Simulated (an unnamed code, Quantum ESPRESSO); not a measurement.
# hBN, 2 layers, AA' stacking: the energy at a withheld member of a series

How the rows were computed: Quantum ESPRESSO 7.5, PBE-D3(BJ), GBRV ultrasoft. Cell and atoms are first relaxed with a D3(BJ) correction; each strained cell is then held and the atoms relax in it. A periodic run with 15 Å of vacuum in the starting cell gives the vacuum levels, and bands follow along a path. The series steps biaxial strain. Energies count from the lowest.

| biaxial strain | energy (eV) |
| --- | --- |
| -4 % | 0.4370 |
| -3 % | 0.2401 |
| -2 % | 0.1048 |
| -1 % | 0.0262 |
| 0 % | 0.0000 |
| 1 % | 0.0224 |
| 2 % | 0.0896 |
| 3 % | 0.1982 |

One more run was made and is withheld. What is the energy at 4 %?

By hand: The rows at 2 % and 3 % give a slope of (0.1982 − (0.0896))/(3 − (2)) = 0.1086, so a straight line gives 0.3068 eV. A parabola through these and the row at 1 % gives 0.3482 eV.

**The withheld run.** 0.3451 eV. The line misses by −0.0383 and the parabola by +0.0031 eV. The parabola does better.

**Limits.** Semilocal gaps are too small; the 1×1 cell can't ripple over many cells under compression as a free sheet would. No spin-orbit coupling.

Measured cost of this study's runs, whether or not they are used above (BN, 4 atoms), all on 4 MPI ranks of Intel Xeon at 2.70GHz, shared host:

| program | run | level | k-mesh | cutoff | runs | wall time |
| --- | --- | --- | --- | --- | --- | --- |
| Quantum ESPRESSO's pw.x | relaxation of atoms | PBE-D3(BJ) | 12×12×1 | 50 Ry | 9 | 13 to 16 s each |
| Quantum ESPRESSO's pw.x | SCF | PBE | 12×12×1 | 40 Ry | 9 | 8.1 to 10 s each |
| Quantum ESPRESSO's pp.x | post-processing | PBE | – | – | 9 | 1.8 to 2.7 s each |
| Quantum ESPRESSO's pw.x | bands at fixed density | PBE | – | 40 Ry | 9 | 8 to 11 s each |

Each time is that of one step. Some steps read the files of earlier runs, which need not all be listed here.
